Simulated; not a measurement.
## Simulated STM of Cu(110)-(1x2)-F, hollow site

Wanted: filled- and empty-state images of Cu(110)-(1x2)-F, hollow site.

Program: an electronic-structure code. Level of theory: plane-wave DFT, PBE, built-in PAW, in the first sound run; inputs show where later runs differ. Results are calculated unless marked as measured.

### 1. The structure

The cell holds 11 atoms: 10 Cu and 1 F. Its edges and angles: a = 7.220 Å, b = 2.553 Å, c = 22.605 Å, α = 90.0°, β = 90.0°, γ = 90.0°. Vacuum lies along c.

### 2. Relaxation

The structure is relaxed first, because levels and dipoles at a surface follow the positions of the outer atoms.

The input, input.yaml:

```yaml
crystal:
  lattice:
    - [7.22, 0.0, 0.0]
    - [0.0, 2.5526554801, 0.0]
    - [0.0, 0.0, 22.6053109602]
  atoms:
    - { symbol: Cu, position: [0.0, 0.0, 0.3760178312] }
    - { symbol: Cu, position: [0.5, 0.0, 0.3760178312] }
    - { symbol: Cu, position: [0.25, 0.5, 0.4324792416] }
    - { symbol: Cu, position: [0.75, 0.5, 0.4324792416] }
    - { symbol: Cu, position: [0.0, 0.0, 0.488940652] }
    - { symbol: Cu, position: [0.5, 0.0, 0.488940652] }
    - { symbol: Cu, position: [0.25, 0.5, 0.5454020625] }
    - { symbol: Cu, position: [0.75, 0.5, 0.5454020625] }
    - { symbol: Cu, position: [0.0, 0.0, 0.6018634729] }
    - { symbol: Cu, position: [0.5, 0.0, 0.6018634729] }
    - { symbol: F, position: [0.25, 0.5, 0.6239821688] }
kpoints:
  mp_grid: { grid: [4, 11, 1] }
hamiltonian:
  xc: pbe
scf:
  occupations: { method: fermi_dirac, width: 0.1 }
  convergence: { dr2_threshold: 1.0e-08 }
efield:
  axis: 3
  dipole_correction: true
  ramp_position: 0.97
  ramp_width: 0.06
relax:
  f_tol: 0.015
  max_steps: 90
  constraints: [{ sites: [0, 1, 2, 3] }]
output:
  write_potential: true
  write_density: true
  volumetric_format: npy
```

Run with:

```console
> dft run input.yaml --threads 4 --pin off --max-ram 6144MiB --backend cpu --events-out ev --progress --plain --runs-dir out
```

Numbers of over 12 decimals in the logs are rounded to 6 here.

The program printed:

```text
Engine: dft, aarch64-unknown-linux-gnu
Pseudopotentials: kind: paw
Pseudopotential: Cu, paw, valence charge 19, recommended cutoff 420 eV (normal), Cu.paw
Pseudopotential: F, paw, valence charge 7, recommended cutoff 420 eV (normal), F.paw
Functional definition: PBE
  parameter kappa = 0.804
  parameter beta = 0.066725
  exchange = pbe_x(kappa = kappa, mu = beta*pi^2/3)
  correlation = pbe_c(beta = beta)
Crystal: 11 atoms, lattice volume = 416.620 Å³
Basis set: ecut = 420 eV, 8171 PW (Γ), exchange–correlation on 100×36×320 points (8 copies of the dense FFT grid, shifted against one another)
Bands: 119, of which v1, the nominal top of the filled ones, is band 99 counted from 1 (98 counted from 0)
Symmetry: 4 space group operations
Space group: Pmm2 (ITA 25), of the structure as read, at distance tolerance 7.5e-5 Å
k-points: 18 of 44
Non-local potential: Cu, projectors of the file, l = 0: 3, l = 1: 2, l = 2: 3, l = 3: 1
Non-local potential: F, projectors of the file, l = 0: 2, l = 1: 2, l = 2: 1
PAW form: soft (Blöchl's): semilocal exchange-correlation on the pseudo side does not see the compensation charge
PAW one-centre angular grid: Cu, 590 points (default); XC on 64 Gauss nodes
PAW one-centre angular grid: F, 110 points (default); XC on 64 Gauss nodes
Initial density: superposition of atomic densities (neutral atoms: chi_scale 0, normalization atom), corrected by the library's trained network
Initial wavefunctions: pseudopotential atomic-orbital guess
Functional: x = pbe(κ = 0.804, μ = 0.219515), c = pbe(β = 0.066725)
SCF iter   1: F=—  HF=-67055.676692 eV  |F-HF|=—  |Δ(HF+E_count)|=         —  Δρ=2.74e-3  dr2=1.62e-1  ethr=1.77e-3  p=0.041 e·Å  D=1.78e-2 V/Å  ΔV_dip=-0.40 eV  dr2_dipole=2.29e-2  V_vac-E_F(+/−)=3.88/4.28 eV  ⟨swp⟩=7.4  Hψ=8835  notcnv=0  defer=99
efield: sawtooth ramp at fractional position 0.9700 (set: `efield.ramp_position`, or a place that a band, a saddle search or an elastic batch's reference lends), width 0.0600; the density the first Hamiltonian is built on has a dipole p = 0.041 e·Å; the dipole correction subtracts the counter field D = 1.78e-2 V/Å, which shifts the + side's vacuum level by -0.40 eV against the − side's; the planar-averaged density in the ramp window peaks in size at 6.8e-6 e/Å³
preconditioner: auto → LDOS  [metal: Δε(μ)=0.121 eV  Ē_g=8.369 eV  σ=0.100 eV  W_gap=0.27  n_scr=72 (ndim 8)  ℏωp=19.7 eV  f_vac=0.650  D(μ)=2.52/eV (n_scr^D=16)  β→1.0]
SCF iter   2: F=—  HF=-67055.715830 eV  |F-HF|=—  |Δ(HF+E_count)|=   3.91e-2  Δρ=6.74e-3  dr2=1.79e-1  ethr=8.22e-5  p=-0.013 e·Å  D=-5.54e-3 V/Å  ΔV_dip=0.13 eV  dr2_dipole=2.71e-3  V_vac-E_F(+/−)=4.52/4.39 eV  ⟨swp⟩=2.8  Hψ=3895  notcnv=0  defer=168
SCF iter   3: F=—  HF=-67055.703001 eV  |F-HF|=—  |Δ(HF+E_count)|=   1.28e-2  Δρ=6.90e-3  dr2=1.12e-1  ethr=8.22e-5  p=-0.005 e·Å  D=-2.00e-3 V/Å  ΔV_dip=0.05 eV  dr2_dipole=5.28e-5  V_vac-E_F(+/−)=4.42/4.38 eV  ⟨swp⟩=2.1  Hψ=3920  notcnv=0  defer=168
SCF iter   4: F=—  HF=-67055.676291 eV  |F-HF|=—  |Δ(HF+E_count)|=   2.67e-2  Δρ=6.68e-4  dr2=1.27e-3  ethr=5.70e-5  p=0.000 e·Å  D=1.00e-4 V/Å  ΔV_dip=-0.00 eV  dr2_dipole=1.40e-8  V_vac-E_F(+/−)=4.35/4.35 eV  ⟨swp⟩=2.0  Hψ=3512  notcnv=0  defer=166
SCF iter   5: F=—  HF=-67055.675909 eV  |F-HF|=—  |Δ(HF+E_count)|=   3.82e-4  Δρ=4.97e-4  dr2=6.44e-4  ethr=6.44e-7  p=-0.001 e·Å  D=-3.05e-4 V/Å  ΔV_dip=0.01 eV  dr2_dipole=1.00e-6  V_vac-E_F(+/−)=4.36/4.35 eV  ⟨swp⟩=3.0  Hψ=4266  notcnv=0  defer=165
SCF iter   6: F=—  HF=-67055.675795 eV  |F-HF|=—  |Δ(HF+E_count)|=   1.13e-4  Δρ=5.77e-5  dr2=1.45e-5  ethr=3.27e-7  p=-0.001 e·Å  D=-3.66e-4 V/Å  ΔV_dip=0.01 eV  dr2_dipole=1.50e-7  V_vac-E_F(+/−)=4.36/4.35 eV  ⟨swp⟩=2.0  Hψ=2880  notcnv=0  defer=165
SCF iter   7: F=—  HF=-67055.675775 eV  |F-HF|=—  |Δ(HF+E_count)|=   2.00e-5  Δρ=7.63e-5  dr2=1.76e-5  ethr=7.38e-9  p=-0.001 e·Å  D=-4.05e-4 V/Å  ΔV_dip=0.01 eV  dr2_dipole=7.36e-8  V_vac-E_F(+/−)=4.36/4.35 eV  ⟨swp⟩=3.1  Hψ=4467  notcnv=0  defer=165
SCF iter   8: F=—  HF=-67055.675777 eV  |F-HF|=—  |Δ(HF+E_count)|=   1.62e-6  Δρ=4.10e-5  dr2=4.61e-6  ethr=7.38e-9  p=-0.001 e·Å  D=-4.72e-4 V/Å  ΔV_dip=0.01 eV  dr2_dipole=9.62e-10  V_vac-E_F(+/−)=4.36/4.35 eV  ⟨swp⟩=2.0  Hψ=2905  notcnv=0  defer=165
SCF iter   9: F=—  HF=-67055.675777 eV  |F-HF|=—  |Δ(HF+E_count)|=   3.90e-7  Δρ=8.47e-6  dr2=2.24e-7  ethr=2.34e-9  p=-0.001 e·Å  D=-4.78e-4 V/Å  ΔV_dip=0.01 eV  dr2_dipole=8.13e-9  V_vac-E_F(+/−)=4.36/4.35 eV  ⟨swp⟩=2.0  Hψ=2907  notcnv=0  defer=165
SCF iter  10: F=—  HF=-67055.675777 eV  |F-HF|=—  |Δ(HF+E_count)|=   2.33e-7  Δρ=3.53e-6  dr2=3.10e-8  ethr=1.14e-10  p=-0.001 e·Å  D=-4.79e-4 V/Å  ΔV_dip=0.01 eV  dr2_dipole=9.84e-10  V_vac-E_F(+/−)=4.36/4.35 eV  ⟨swp⟩=2.0  Hψ=3337  notcnv=0  defer=165
SCF iter  11: F=-67055.675777 eV  HF=-67055.675777 eV  |F-HF|=4.90e-8  |Δ(HF+E_count)|=   1.44e-7  Δρ=1.74e-6  dr2=8.57e-9  ethr=5.08e-12  p=-0.001 e·Å  D=-4.75e-4 V/Å  ΔV_dip=0.01 eV  dr2_dipole=1.87e-10  V_vac-E_F(+/−)=4.36/4.35 eV  ⟨swp⟩=9.2  Hψ=14193  notcnv=0
SCF 1 converged in 11 iterations: F = -67055.675777 eV  dr2 = 8.57e-9
  greatest PAW one-centre occupation: 1.000 electrons in one spin orbital (limit 2), on the Cu atom at site 9 (counted from 0), in its partial waves of l = 0
relax step   1: F+E_penalty+E_count = -67055.67577709 eV  Δ(F+E_penalty+E_count) = +0.000e0 eV  max|allowed force component| = 4.079e0 eV/Å  Δτ_max = 0.0000 Å  (11 SCF iters, accepted)
Initial density: handed on by an earlier stage of this run
Initial wavefunctions: those handed on with the density
iter 1 solved again at ethr=3.02e-5 eV; its pass at ethr=3.10e-3 eV (dr2=5.95e-2 eV) is discarded
SCF iter   1: F=—  HF=-67056.001473 eV  |F-HF|=—  |Δ(HF+E_count)|=         —  Δρ=2.73e-3  dr2=6.04e-2  ethr=3.02e-5  p=-0.001 e·Å  D=-4.75e-4 V/Å  ΔV_dip=0.01 eV  dr2_dipole=1.33e-2  V_vac-E_F(+/−)=4.38/4.37 eV  ⟨swp⟩=2.0  Hψ=7112  notcnv=0  defer=170
efield: sawtooth ramp at fractional position 0.9700 (set: `efield.ramp_position`, or a place that a band, a saddle search or an elastic batch's reference lends), width 0.0600; the density the first Hamiltonian is built on has a dipole p = -0.001 e·Å; the dipole correction subtracts the counter field D = -4.75e-4 V/Å, which shifts the + side's vacuum level by +0.01 eV against the − side's; the planar-averaged density in the ramp window peaks in size at 8.3e-6 e/Å³
preconditioner: auto → LDOS  [metal: Δε(μ)=0.161 eV  Ē_g=8.436 eV  σ=0.100 eV  W_gap=0.37  n_scr=72 (ndim 8)  ℏωp=19.7 eV  f_vac=0.649  D(μ)=2.44/eV (n_scr^D=12)  β→1.0]
[...]
relax step   5: F+E_penalty+E_count = -67056.29899566 eV  Δ(F+E_penalty+E_count) = -1.305e-2 eV  max|allowed force component| = 2.914e-2 eV/Å  Δτ_max = 0.0593 Å  (11 SCF iters, accepted)
SCF iter   1: F=—  HF=-67056.304041 eV  |F-HF|=—  |Δ(HF+E_count)|=         —  Δρ=1.92e-3  dr2=8.64e-3  ethr=4.04e-5  p=-0.074 e·Å  D=-3.20e-2 V/Å  ΔV_dip=0.72 eV  dr2_dipole=2.29e-5  V_vac-E_F(+/−)=5.11/4.39 eV  ⟨swp⟩=3.5  Hψ=4652  notcnv=0  defer=172
efield: sawtooth ramp at fractional position 0.9700 (set: `efield.ramp_position`, or a place that a band, a saddle search or an elastic batch's reference lends), width 0.0600; the density the first Hamiltonian is built on has a dipole p = -0.074 e·Å; the dipole correction subtracts the counter field D = -3.20e-2 V/Å, which shifts the + side's vacuum level by +0.72 eV against the − side's; the planar-averaged density in the ramp window peaks in size at 7.4e-6 e/Å³
preconditioner: auto → LDOS  [metal: Δε(μ)=0.067 eV  Ē_g=8.426 eV  σ=0.100 eV  W_gap=0.16  n_scr=72 (ndim 8)  ℏωp=19.7 eV  f_vac=0.645  D(μ)=2.72/eV (n_scr^D=16)  β→1.0]
SCF iter   2: F=—  HF=-67056.300563 eV  |F-HF|=—  |Δ(HF+E_count)|=   3.48e-3  Δρ=6.93e-4  dr2=2.10e-3  ethr=4.39e-6  p=-0.079 e·Å  D=-3.42e-2 V/Å  ΔV_dip=0.77 eV  dr2_dipole=6.54e-5  V_vac-E_F(+/−)=5.17/4.40 eV  ⟨swp⟩=2.0  Hψ=4092  notcnv=0  defer=173
SCF iter   3: F=—  HF=-67056.300220 eV  |F-HF|=—  |Δ(HF+E_count)|=   3.44e-4  Δρ=7.81e-4  dr2=1.64e-3  ethr=1.07e-6  p=-0.077 e·Å  D=-3.34e-2 V/Å  ΔV_dip=0.76 eV  dr2_dipole=3.85e-6  V_vac-E_F(+/−)=5.15/4.39 eV  ⟨swp⟩=2.6  Hψ=3807  notcnv=0  defer=173
SCF iter   4: F=—  HF=-67056.299951 eV  |F-HF|=—  |Δ(HF+E_count)|=   2.69e-4  Δρ=8.96e-5  dr2=2.28e-5  ethr=8.33e-7  p=-0.077 e·Å  D=-3.34e-2 V/Å  ΔV_dip=0.76 eV  dr2_dipole=1.93e-8  V_vac-E_F(+/−)=5.15/4.39 eV  ⟨swp⟩=2.0  Hψ=3279  notcnv=0  defer=173
SCF iter   5: F=—  HF=-67056.299925 eV  |F-HF|=—  |Δ(HF+E_count)|=   2.57e-5  Δρ=8.25e-5  dr2=1.67e-5  ethr=1.16e-8  p=-0.077 e·Å  D=-3.35e-2 V/Å  ΔV_dip=0.76 eV  dr2_dipole=3.87e-8  V_vac-E_F(+/−)=5.15/4.39 eV  ⟨swp⟩=3.0  Hψ=4411  notcnv=0  defer=173
SCF iter   6: F=—  HF=-67056.299769 eV  |F-HF|=—  |Δ(HF+E_count)|=   1.56e-4  Δρ=3.37e-5  dr2=2.93e-6  ethr=8.46e-9  p=-0.077 e·Å  D=-3.35e-2 V/Å  ΔV_dip=0.76 eV  dr2_dipole=8.78e-9  V_vac-E_F(+/−)=5.15/4.39 eV  ⟨swp⟩=2.0  Hψ=2735  notcnv=0  defer=173
SCF iter   7: F=—  HF=-67056.299769 eV  |F-HF|=—  |Δ(HF+E_count)|=   7.58e-8  Δρ=1.07e-5  dr2=2.88e-7  ethr=1.48e-9  p=-0.077 e·Å  D=-3.35e-2 V/Å  ΔV_dip=0.76 eV  dr2_dipole=4.59e-9  V_vac-E_F(+/−)=5.15/4.39 eV  ⟨swp⟩=2.0  Hψ=2992  notcnv=0  defer=173
SCF iter   8: F=—  HF=-67056.299770 eV  |F-HF|=—  |Δ(HF+E_count)|=   1.60e-7  Δρ=3.06e-6  dr2=2.22e-8  ethr=1.46e-10  p=-0.077 e·Å  D=-3.35e-2 V/Å  ΔV_dip=0.76 eV  dr2_dipole=4.36e-10  V_vac-E_F(+/−)=5.15/4.39 eV  ⟨swp⟩=2.1  Hψ=3627  notcnv=0  defer=173
SCF iter   9: F=—  HF=-67056.299770 eV  |F-HF|=—  |Δ(HF+E_count)|=   1.17e-7  Δρ=2.15e-6  dr2=1.32e-8  ethr=5.08e-12  p=-0.077 e·Å  D=-3.35e-2 V/Å  ΔV_dip=0.76 eV  dr2_dipole=1.73e-11  V_vac-E_F(+/−)=5.15/4.39 eV  ⟨swp⟩=9.2  Hψ=14259  notcnv=0
SCF iter  10: F=-67056.299770 eV  HF=-67056.299770 eV  |F-HF|=1.46e-11  |Δ(HF+E_count)|=   3.32e-8  Δρ=9.70e-7  dr2=2.66e-9  ethr=5.08e-12  p=-0.077 e·Å  D=-3.35e-2 V/Å  ΔV_dip=0.76 eV  dr2_dipole=7.50e-12  V_vac-E_F(+/−)=5.15/4.39 eV  ⟨swp⟩=8.2  Hψ=12976  notcnv=0
SCF 6 converged in 10 iterations: F = -67056.299770 eV  dr2 = 2.66e-9
  greatest PAW one-centre occupation: 1.000 electrons in one spin orbital (limit 2), on the Cu atom at site 8 (counted from 0), in its partial waves of l = 0
relax step   6: F+E_penalty+E_count = -67056.29976974 eV  Δ(F+E_penalty+E_count) = -7.741e-4 eV  max|allowed force component| = 1.394e-2 eV/Å  Δτ_max = 0.0320 Å  (10 SCF iters, accepted)
NSCF: frozen V_eff on 18 k-points
the band table was solved once a step of the walk had ended and its energy, with any forces and stress, was formed, with the checks that follow a solve (11235 applications of the Hamiltonian). They found nothing against the state; the energy, forces and stress were not computed again (output.eigenvalues in the input reference)
WARN: The output density's exchange-correlation potential varies sharply where the density is thin. Do not read a vacuum level from v_tot or v_xc, or from such a field of the output density. On a cell that repeats whose density bears no net charge and no dipole along the vacuum's axis use v_es (v_loc + v_h of the components); under efield.dipole_correction with no amplitude use v_es + v_field, which holds any externa [...]
SCF converged after 10 iterations
Free energy (F): -67056.299770 eV
Harris-Foulkes:  -67056.299770 eV  (|F-HF|=1.46e-11)
Internal energy: -67056.207265 eV  (E = F + TS)
E sigma→0 (E₀):  -67056.253518 eV
Entropy (-TS):   -0.092504 eV (-8.409 meV/atom)
Fermi energy:    1.561232 eV
Dipole field:    D = -0.033475 V/Å  (p = -0.077073 e·Å, saw-weighted, corrected)
Work function:   Φ+ = 5.1482 eV   Φ− = 4.3915 eV
Levels:          The Fermi level and band energies are counted from a zero that moves with the ramp; work functions are not
--- Per-component energies (eV) ---
  E_band       = -6478.364444
  E_kinetic    = 3200.315964
  E_local      = -400535.781391  (includes V_loc(G=0)·N_el)
  E_nonlocal   = 4003.742442
  E_hartree    = 196367.501611
  E_xc         = -964.977686
  E_vxc        = -1243.703438  (∫ρ·V_xc dr)
  E_paw        = -16857.645497  (= ΣΔE_a)
  E_vpaw       = -4637.266478  (= ΣTr[D̂ρ^β])
  E_aug_tail   = 0.004877  (compensation charges beyond the density's cutoff)
  E_efield     = 0.001290  (sawtooth field / dipole correction)
  E_vefield    = -0.688230  (∫n·V_field dr)
  E_ewald      = 147730.631125
  E_smearing   = -0.092504  (= −TS)
  E_closure    = 0.000000  (closes the sum)
  Σ components = -67056.299770   (vs F -67056.299770, Δ=0.00e0)
--- Forces (eV/Å), atoms counted from 1 ---
  atom   1  Cu     0.00358252     0.00000000     0.40700215
  atom   2  Cu    -0.00358252     0.00000000     0.40700215
  atom   3  Cu    -0.00000000     0.00000000    -0.44384467
  atom   4  Cu    -0.00000000     0.00000000    -0.36372106
  atom   5  Cu    -0.00168726     0.00000000    -0.00652682
  atom   6  Cu     0.00168726     0.00000000    -0.00652682
  atom   7  Cu     0.00000000     0.00000000     0.00419303
  atom   8  Cu    -0.00000000     0.00000000    -0.01393507
  atom   9  Cu    -0.00499415     0.00000000     0.00921188
  atom  10  Cu     0.00499415     0.00000000     0.00921188
  atom  11  F     -0.00000000     0.00000000    -0.00209839
  max |Σ_I F_I| component: 3.17e-5 eV/Å
--- Band table (eV; the first three rows and the last of 18) ---
  k-point 0: bands = [... 95 lower, 0.1926, 0.2280, 0.2771, 0.3715, 0.4699, 0.8259, 2.1555, 2.7992, ... 16 higher]
  k-point 1: bands = [... 95 lower, 0.2424, 0.2770, 0.3035, 0.6096, 0.6590, 1.2721, 2.3941, 2.9924, ... 16 higher]
  k-point 2: bands = [... 95 lower, 0.2457, 0.5045, 0.5215, 0.9498, 1.2406, 1.9945, 3.0431, 3.4997, ... 16 higher]
  k-point 17: bands = [... 95 lower, 1.1422, 2.4346, 2.6843, 2.7455, 2.7615, 4.1527, 4.4385, 4.8864, ... 16 higher]
--- Relaxed structure (6 steps of the walk, 6 accepted, 0 SCFs on fresh bases) ---
  F+E_penalty+E_count = -67056.29976974 eV   max|allowed force component| = 1.394e-2 eV/Å
  atoms:
    - { symbol: Cu, position: [0.0, 0.0, 0.3760178312] }
    - { symbol: Cu, position: [0.5, 0.0, 0.3760178312] }
    - { symbol: Cu, position: [0.25, 0.5, 0.432479] }
    - { symbol: Cu, position: [0.750000, 0.5, 0.432479] }
    - { symbol: Cu, position: [-0.00958761, 0.0, 0.490858] }
    - { symbol: Cu, position: [0.509588, 0.0, 0.490858] }
    - { symbol: Cu, position: [0.25, 0.5, 0.539908] }
    - { symbol: Cu, position: [0.750000, 0.5, 0.554589] }
    - { symbol: Cu, position: [0.012159, 0.0, 0.603443] }
    - { symbol: Cu, position: [0.487841, 0.0, 0.603443] }
    - { symbol: F, position: [0.25, 0.5, 0.640761] }
```

Wall time 2.6 min (4 threads of Arm Neoverse V2, shared host); peak memory 1.5 GiB.

This run has no spin polarisation although its electron count is odd.

Relaxation path:

| step | energy less that of the first step (eV) | largest force component (eV/Å) |
| --- | --- | --- |
| 1 | 0.0000 | 4.0795 |
| 2 | -0.3116 | 2.4599 |
| 3 | -0.5754 | 0.3515 |
| 4 | -0.6102 | 0.2554 |
| 5 | -0.6232 | 0.0291 |
| 6 | -0.6240 | 0.0139 |

Forces are held to the 4 operations that the run works with; a distortion that breaks them can't arise in this run.

The atoms that moved most (Å):

| atom | dx | dy | dz | length |
| --- | --- | --- | --- | --- |
| F11 | 0.000 | 0.000 | 0.379 | 0.379 |
| Cu8 | 0.000 | 0.000 | 0.208 | 0.208 |
| Cu7 | 0.000 | 0.000 | -0.124 | 0.124 |
| Cu10 | -0.088 | 0.000 | 0.036 | 0.095 |
| Cu9 | 0.088 | 0.000 | 0.036 | 0.095 |
| Cu6 | 0.069 | 0.000 | 0.043 | 0.082 |
| Cu5 | -0.069 | 0.000 | 0.043 | 0.082 |

Numbers from this step:

- energy at zero smearing: -67056.2535 eV
- work function, upper face: 5.148 eV
- work function, lower face: 4.391 eV
- dipole along the normal: -0.07707 e·Å
- step between the vacuum levels: 0.7567 eV

The relaxation took 6 steps and lowered the energy by 0.62 eV; the largest force on the free atoms ends at 0.014 eV/Å.

The work function of the upper face is 5.15 eV.

(Part 1 of 3 ends here.)

[Logs are printed without paths, hosts, clocks, repeated set-up lines and the standing remarks that a program may print on its own settings, such as how far it seeks lower states.]

[Hosts, paths, dates, database ids (printed as entryN), source tags and the programs' standing remarks are cut or masked in the printed files.]
